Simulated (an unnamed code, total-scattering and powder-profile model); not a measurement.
## Cell from a noisy scan: BaCu3N

Simulated profile: kinematic lines, pseudo-Voigt shape with a Gaussian part from the instrument and a Lorentzian part 0.9λ/(D cos θ) + 4ε tan θ from the sample; no absorption or asymmetry.

Set-up: X-rays of λ = 0.6887 Å; 2° to 45° in steps of 0.005°; instrument width H² = U tan²θ + V tan θ + W with U = 0.00109, V = -3.6e-05, W = 7.19e-05 deg²; strongest peak 3000 counts, Poisson noise, background 2 % of it at low angle. The phase is pure BaCu3N. A made-up structure: cell and coordinates come from a PBEsol relaxation of a made-up starting structure. Peaks picked from the smoothed scan:

```
2θ (°)  height  FWHM (°)
 9.179    10.7     0.023
12.995    17.8     0.029
15.932   100.0     0.036
18.416    51.4     0.042
20.616     2.8     0.049
22.606     4.2     0.049
26.157    23.1     0.059
27.776     1.5     0.063
29.304     1.4     0.066
30.779    19.8     0.062
32.182     6.1     0.063
34.854     1.4     0.085
37.332     2.1     0.072
40.827     4.3     0.090
41.936     4.0     0.092
```

Picked widths are read at half the prominence, so those of peaks with close neighbours or at the end of the range are artefacts.

**Task.** Index the well-separated peaks and refine the cell.

On cubic axes (1/d² = (h² + k² + l²)/a²) the peaks free of neighbours at other d are 9.179° = 100, 12.995° = 110, 15.932° = 111, 18.416° = 200, 20.616° = 210, 22.606° = 211, 26.157° = 220, 29.304° = 310, 30.779° = 311, 32.182° = 222, 34.854° = 321, 37.332° = 400, 40.827° = 331, 41.936° = 420. Least squares on the picked positions gives a = 4.3035 Å, r.m.s. 0.0045° in 2θ. The other picked peaks are weak, overlap or lie at the end of the range, and are left out of the fit.

The simulation used a = 4.3036 Å in Pm-3m, with microstrain 0.001; 20 lines above 0.2 % of the strongest lie in the range and 15 maxima were picked. The fitted edges miss the true ones by up to 0.0001 Å.

In the true structure no condition holds for general hkl: the lattice is primitive. The space group sets no further condition on zones or rows. Absences alone leave P23, Pm-3, P432, P-43m and Pm-3m; intensities must choose among them.

The run (unnamed code, cell relaxation, PBEsol, spin-polarised, BaCu3N, 5 atoms, k-mesh 6×6×6, cutoff 420 eV) took 18 s on 4 threads of Intel Xeon Platinum 8488C (Sapphire Rapids), shared host.

[Logs are printed without paths, hosts, clocks, repeated set-up lines and the standing remarks that a program may print on its own settings, such as how far it seeks lower states.]

[A formula made up here can match a known compound.]
